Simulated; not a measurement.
## Quasiparticle gap of MoSSe/MoSSe (multilayer of trigonal-prismatic sheets)

Wanted: the gap of MoSSe/MoSSe (multilayer of trigonal-prismatic sheets) with a many-body correction, and the time that it takes.

Calculated with an electronic-structure code; PBE, then G0W0 on it, plane waves, PAW.

Report form: the programs' logs are mostly left out.

**1. Starting point**

The cell holds 6 atoms: 2 Mo, 2 S and 2 Se. Its edges and angles: a = 3.214 Å, b = 3.214 Å, c = 42.100 Å, α = 90.0°, β = 90.0°, γ = 120.0°. Regions: layer 1 (MoSSe), 3 atoms (1 Mo, 1 S and 1 Se); layer 2 (MoSSe), 3 atoms (1 Mo, 1 S and 1 Se). Vacuum lies along c.

Coordinates:

```cif
data_structure
_symmetry_space_group_name_H-M 'P 1'
_symmetry_Int_Tables_number 1
_cell_length_a 3.2142
_cell_length_b 3.2142
_cell_length_c 42.1000
_cell_angle_alpha 90.000
_cell_angle_beta 90.000
_cell_angle_gamma 120.000
_cell_volume 376.66
loop_
_atom_site_label
_atom_site_type_symbol
_atom_site_fract_x
_atom_site_fract_y
_atom_site_fract_z
_atom_site_occupancy
Mo1 Mo 0.33333 0.66667 0.42831 1
S2 S 0.66667 0.33333 0.46473 1
Se3 Se 0.66667 0.33333 0.38771 1
Mo4 Mo 0.66667 0.33333 0.57585 1
S5 S 0.33333 0.66667 0.61229 1
Se6 Se 0.33333 0.66667 0.53526 1
```

The structure was relaxed with PBE-D3(BJ). The runs that relaxed it are not among those shown. The Coulomb interaction is cut off across the vacuum.

**2. The PBE band structure**

Levels along a band path and on the mesh show where this functional puts the band edges.

This step: DFT, PBE, plane waves, PAW; PAW set soft_1.

File input.yaml:

```yaml
crystal:
  lattice:
    - [3.2141755391, 0.0, 0.0]
    - [-1.6070877696, 2.7835576691, 0.0]
    - [0.0, 0.0, 42.1]
  atoms:
    - { symbol: Mo, position: [0.3333333333, 0.6666666667, 0.4283085955] }
    - { symbol: S, position: [0.6666666667, 0.3333333333, 0.4647257967] }
    - { symbol: Se, position: [0.6666666667, 0.3333333333, 0.387709423] }
    - { symbol: Mo, position: [0.6666666667, 0.3333333333, 0.5758480791] }
    - { symbol: S, position: [0.3333333333, 0.6666666667, 0.612290577] }
    - { symbol: Se, position: [0.3333333333, 0.6666666667, 0.5352626434] }
  periodic: [true, true, false]
kpoints:
  mp_grid: { grid: [9, 9, 1] }
  band_path:
    path:
      - [0, 0, 0]
      - [0.5, 0, 0]
      - [0.3333333333333, 0.3333333333333, 0]
      - [0, 0, 0]
    npoints: 10
hamiltonian:
  xc: pbe
  pseudopotentials: { kind: paw, paw: { folder: soft_1 } }
scf:
  occupations: { method: fermi_dirac, width: 0.02 }
  n_extra_bands: 6
output:
  eigenvalues: true
  write_density: true
  write_potential: true
  elf: true
  volumetric_format: npy
```

The run is started by

```sh
$ dft run input.yaml --threads 2 --pin off --max-ram 73728MiB --backend cuda --events-out ev --progress --plain --runs-dir out --devices 1 --max-vram 13GiB
```

It took 11 s on 1 × NVIDIA H100 80GB HBM3 (shared by 6 runs) with 2 threads of AMD EPYC 7R13 (Zen 3), shared host; peak memory 1 GiB; 16 s of CPU time.

This step gave:

- filled bands: 36
- gap: 0.8709 eV
- valence top at: Γ
- conduction bottom at: k = (0.167, 0.167, 0.000)
- least direct gap: 1.050 eV
- cell height: 42.1 Å
- thickness between outer atoms: 9.455 Å
- ionisation potential (top face): 5.840 eV
- electron affinity (top face): 4.969 eV

Over mesh and path the gap is 0.871 eV, from k = Γ to k = (0.167, 0.167, 0.000). The least direct gap found is 1.050 eV, at k = (0.333, 0.333, 0.000). On the 9×9×1 mesh alone the same run gives 0.878 eV, so that mesh misses an edge of PBE: 0.878 − 0.871 = +0.007 eV. The program's warnings for this run: xc potential rough in thin density.

Electronic bands along the path, in eV, zero at the top of the highest nominally filled band:

```tsv
point	band 33	band 34	band 35	band 36	band 37	band 38	band 39	band 40
Γ	-1.30	-1.30	-0.62	0.00	2.06	2.06	2.42	2.42
halfway	-1.68	-1.54	-1.38	-0.85	1.12	1.57	1.77	2.23
M	-1.50	-1.47	-0.85	-0.81	1.39	1.77	2.03	2.46
halfway	-2.42	-2.08	-1.05	-0.40	1.26	1.88	2.09	2.38
K	-2.79	-2.30	-0.81	-0.17	0.88	1.52	1.87	2.57
halfway	-1.92	-1.41	-1.33	-0.76	0.87	1.48	1.57	2.06
Γ	-1.30	-1.30	-0.62	0.00	2.06	2.06	2.42	2.42
```

Valence density in the ca plane at fractional y = 0.333, with atoms of S and Se and Mo within 0.2 Å of it. It is the smooth field of the valence electrons, not physical close to the nuclei.

Ten steps, logarithmic in the rise over the least value, from '0' (0 e/Å³) to '9' (39 e/Å³), each cell a mean:
```
00000000000000000012221111122211000011112332
00000000000000000136752111122221000000124554
00000000000000000138962111221122000000135664
00000000000000000126742111122221000000124554
00000000000000000012221111122211000011112332
00000000000000000001111122111100000111111111
00000000000000000000001122110000000111111011
00000000000000000001111111111100000111111111
```
Columns run along c (16.0 Å, from fractional 0.22 to 0.60 of the cell), rows up along a (3.2 Å). Atoms in or near the plane, at fractional coordinates: S at (0.46, 0.67), Se at (0.39, 0.67), Mo at (0.58, 0.67).

Electrostatic potential energy in the ca plane at fractional y = 0.333, with atoms of S and Se and Mo within 0.2 Å of it. With pseudopotentials it is smooth inside the atoms' cores, unlike the true potential.

Values in eV, 5 rows by 16 columns, each cell a mean:
```
 -1  -1  -1  -1  -6 -19 -14  -8 -25 -19  -1  -3 -11 -41 -17  -2
 -1  -1  -1  -1 -10  -6 -16  -6 -39 -32  -2  -2 -19 -50 -28  -1
 -1  -1  -1  -1  -6 -19 -14  -8 -27 -20  -1  -4 -12 -42 -18  -2
 -1  -1  -1  -1  -2  -6  -9 -18  -7  -3  -2 -10  -9  -9  -8  -7
 -1  -1  -1  -1  -2  -6  -9 -18  -7  -3  -2 -10  -9  -8  -7  -7
```
Columns run along c (16.0 Å, from fractional 0.26 to 0.64 of the cell; values clipped at the 3rd and 97th percentile), rows up along a (3.2 Å). Atoms in or near the plane, at fractional coordinates: S at (0.46, 0.67), Se at (0.39, 0.67), Mo at (0.58, 0.67).

**3. The quasiparticle correction**

G0W0 replaces the xc potential by a self-energy built once from the orbitals of the start. Levels are corrected in the window of bands that the input names, at points of the mesh.

This step: G0W0 on PBE, plane waves, PAW; PAW set soft_1.

input.yaml, the sections that differ from step 2:

```yaml
kpoints:
  mp_grid: { grid: [9, 9, 1] }
scf:
  occupations: { method: fixed }
  convergence: { dr2_threshold: 1.0e-10 }
gw:
  n_empty_bands: 500
  ecut_chi: 70.0
  qp_bands: [v2, c2]
  qp_kpoints: band_edges
  screening: { model: contour_deformation }
# crystal, hamiltonian: as in step 2
# output: removed
```

It took 2.5 min on 1 × NVIDIA H100 80GB HBM3 (shared by 6 runs) with 2 threads; peak memory 2.6 GiB; 4.1 min of CPU time.

Numbers from this step:

- bands summed: 536
- plane waves in the screening matrix: 489
- q-points in the mesh: 81
- G0W0 gap over the corrected points: 1.438 eV
- k of the valence top: 0, 0, 0
- k of the conduction bottom: 0.1111, 0.2222, 0
- starting gap on the mesh: 0.8777 eV
- Z at the valence top: 0.7279
- Z at the conduction bottom: 0.7335
- least direct G0W0 gap over the corrected points: 1.627 eV

Over all 12 irreducible mesh points the G0W0 gap is 1.438 eV, from k = Γ to k = (0.111, 0.222, 0.000). The PBE gap of this run on the mesh is 0.878 eV. Other states bound it: the two that bound the G0W0 gap lie 0.936 eV apart in PBE, so state for state the correction is 1.438 − 0.936 = +0.502 eV, while gap against gap it is 1.438 − 0.878 = +0.560 eV. The program's warnings for this run: metallic iterate.

Labels follow the order of the start: v1 is the top filled band, c1 the lowest empty one; levels that stay degenerate share a row, the window can cut a multiplet, doubted levels are not marked in this list, bands outside the window were not corrected, and the list may be a part of the corrected levels. Levels before and after the correction, in eV, zero at the valence-band top of each column:

```tsv
	conduction bottom	valence top
Kohn-Sham	0.88	0.00
G0W0	1.44	0.00
```

```tsv
	level	occupation	energy (eV)
Kohn-Sham	Γ v2	2	-0.625
Kohn-Sham	Γ v1	2	0.000
Kohn-Sham	Γ c1-c2	0	2.059
Kohn-Sham	(0.111 0.222 0) v2	2	-1.383
Kohn-Sham	(0.111 0.222 0) v1	2	-0.815
Kohn-Sham	(0.111 0.222 0) c1	0	0.936
Kohn-Sham	(0.111 0.222 0) c2	0	1.537
G0W0	Γ v2	2	-0.747
G0W0	Γ v1	2	0.000
G0W0	Γ c1-c2	0	2.631
G0W0	(0.111 0.222 0) v2	2	-1.560
G0W0	(0.111 0.222 0) v1	2	-0.873
G0W0	(0.111 0.222 0) c1	0	1.438
G0W0	(0.111 0.222 0) c2	0	2.136
```

The parts of the quasiparticle energy for the two states that bound the G0W0 gap, in eV on the run's own scale (QP = start + Σx + Σc − Vxc, with Σc at the quasiparticle energy):

```tsv
edge	k	band	start	Σx	Σc	Vxc	Z	QP
valence top	Γ	36	−5.139	−19.201	0.786	−18.495	0.728	−5.058
conduction bottom	(0.111, 0.222, 0.000)	37	−4.203	−13.717	−3.575	−17.875	0.734	−3.620
```

**4. Spin-orbit coupling in PBE**

This run has two-component orbitals with spin-orbit coupling.

This step: DFT, PBE with spin-orbit coupling, plane waves, PAW; PAW set soft_1.

input.yaml, as its differences from that of step 3:

```diff
@@ -15,13 +15,19 @@
   mp_grid: { grid: [9, 9, 1] }
+  band_path:
+    path:
+      - [0.0, 0.0, 0.0]
+      - [0.5, 0.0, 0.0]
+      - [0.3333333333, 0.3333333333, 0.0]
+      - [0.1666666667, 0.1666666667, 0.0]
+    npoints: 1
 hamiltonian:
   xc: pbe
-  pseudopotentials: { kind: paw, paw: { folder: soft_1 } }
+  pseudopotentials: { kind: paw_fr, paw: { folder: soft_1 } }
 scf:
-  occupations: { method: fixed }
-  convergence: { dr2_threshold: 1.0e-10 }
-gw:
-  n_empty_bands: 500
-  ecut_chi: 70.0
-  qp_bands: [v2, c2]
-  qp_kpoints: band_edges
-  screening: { model: contour_deformation }
+  occupations: { method: fermi_dirac, width: 0.02 }
+  n_extra_bands: 12
+magnetization:
+  noncollinear: true
+  spin_orbit: true
+output:
+  eigenvalues: true
```

Wall time 11 s (1 × NVIDIA H100 80GB HBM3 (shared by 6 runs) with 2 threads); peak memory 1.1 GiB; 12 s of CPU time.

Numbers from this step:

| Quantity | Value |
| --- | --- |
| gap | 0.8548 eV |
| valence top at | Γ |
| conduction bottom at | k = (0.167, 0.167, 0.000) |
| least direct gap | 0.9572 eV |
| cell height | 42.1 Å |
| thickness between outer atoms | 9.455 Å |
| ionisation potential (top face) | 5.832 eV |
| electron affinity (top face) | 4.977 eV |

Over mesh and listed points the gap is 0.855 eV, from k = Γ to k = (0.167, 0.167, 0.000). The least direct gap found is 0.957 eV, at k = (0.333, 0.333, 0.000). On the 9×9×1 mesh alone the same run gives 0.861 eV, so that mesh misses an edge of PBE+SOC: 0.861 − 0.855 = +0.006 eV. PBE+SOC against PBE: 0.855 − 0.871 = −0.016 eV, with the same mesh, set of files (read in its fully relativistic form for the spin-orbit run) and cutoff, and both edges at the same k points. The spin-orbit run sees mesh and listed points alone, so its gap is an upper bound: the coupling can move an edge off these points, the more so as this crystal has no centre of inversion, and the change over the zone, its sign included where it is small, is not known.

**5. Side by side**

Each gap is the least one over the points named; times are wall times on shared hosts, not benchmarks. A G0W0 time includes the run's own self-consistent start. Runs with listed points see these and the mesh alone, so an edge that moves elsewhere is missed. Rows marked * are further runs, not shown as steps, whose inputs differ from the G0W0 step on the same start in the columns given; solver thresholds can differ too.

```tsv
level	mesh	files, cutoff	bands summed, screening	points	gap (eV)	valence top	conduction bottom	least direct gap (eV)	time
PBE	9×9×1	soft_1 PAW, 420 eV	-	mesh and path	0.871	Γ	(0.167, 0.167, 0.000)	1.050	11 s
PBE+SOC	9×9×1	soft_1 PAW, 420 eV	-	mesh and listed points	0.855	Γ	(0.167, 0.167, 0.000)	0.957	11 s
G0W0@PBE*	9×9×1	soft_1 PAW, 420 eV	236, 38 eV	all 12 irreducible mesh points	1.398	Γ	(0.111, 0.222, 0.000)	1.648	47 s
G0W0@PBE	9×9×1	soft_1 PAW, 420 eV	536, 70 eV	all 12 irreducible mesh points	1.438	Γ	(0.111, 0.222, 0.000)	1.627	2.5 min
```

**6. What came out**

| Quantity | Value |
| --- | --- |
| PBE gap over mesh and path | 0.871 eV, from k = Γ to k = (0.167, 0.167, 0.000) |
| G0W0@PBE gap over all 12 irreducible mesh points | 1.438 eV, from k = Γ to k = (0.111, 0.222, 0.000) |
| PBE+SOC gap over mesh and listed points | 0.855 eV |
| GW settings | 9×9×1 mesh, 500 empty bands, screening to 70 eV, PAW set soft_1 files |
| known limits | finite bands, screening cutoff and k mesh; no spin-orbit coupling in G0W0; screening cutoff under 40 eV in some runs |

What this shows: Over all 12 irreducible mesh points the G0W0 gap is 1.438 eV, from k = Γ to k = (0.111, 0.222, 0.000). The PBE gap of this run on the mesh is 0.878 eV. Other states bound it: the two that bound the G0W0 gap lie 0.936 eV apart in PBE, so state for state the correction is 1.438 − 0.936 = +0.502 eV, while gap against gap it is 1.438 − 0.878 = +0.560 eV. The valence state moves by −5.058 − (−5.139) = +0.081 eV and the conduction state by −3.620 − (−4.203) = +0.583 eV, on the run's own scale; with 236 bands the edge states move by +0.430 and +0.892 eV, so the split between the edges depends on the bands and cutoff. Over mesh and path, PBE puts the conduction bottom at k = (0.167, 0.167, 0.000), where no G0W0 correction was computed. The G0W0 gap over the whole zone is therefore not known from this run; at its settings it can only be equal to or under the 1.438 eV found, and no correction is carried over from another point. For the start itself the gap is 0.871 eV over mesh and path and 0.878 eV on the mesh of the G0W0 run. From 236 bands and 38 eV to 536 bands and 70 eV the gap moves by 1.438 − 1.398 = +0.040 eV; bands and screening cutoff rise together, so their parts are not told apart. Two runs can't test a law of convergence, so the limit is not known. PBE+SOC against PBE: 0.855 − 0.871 = −0.016 eV, with the same mesh, set of files (read in its fully relativistic form for the spin-orbit run) and cutoff, and both edges at the same k points. The spin-orbit run sees mesh and listed points alone, so its gap is an upper bound: the coupling can move an edge off these points, the more so as this crystal has no centre of inversion, and the change over the zone, its sign included where it is small, is not known. What spin-orbit coupling does to the G0W0 levels was not computed, so no sum with the G0W0 gap is formed. For the G0W0 step: the program's warnings for this run: metallic iterate. For the further run with 236 bands on the 9×9×1 mesh, the program warns: metallic iterate. The G0W0 runs are scalar-relativistic. No pair of G0W0 runs that differ in the mesh alone is shown (9×9×1 is a supercell whose nearest images lie 29 Å apart), so the error from the mesh is not known here. G0W0 is shown with one set of atomic data (soft_1 PAW), so the error from the files is not known here. A screening cutoff under 40 eV is crude: G0W0@PBE with 236 bands at 38 eV.

[Paths, hosts, dates, memory and timing lines, banners, echoed tables and standing remarks are left out of the program output.]

[Logs are printed without paths, hosts, clocks, repeated set-up lines and the standing remarks that a program may print on its own settings, such as how far it seeks lower states.]

[Runs of the session that timed out or met a known fault of the program may be left out.]

[Cells called generated may have been cut or substituted from an entry of the Crystallography Open Database or the Materials Project.]

[Hosts, paths, dates, database ids (printed as entryN), source tags and the programs' standing remarks are cut or masked in the printed files.]
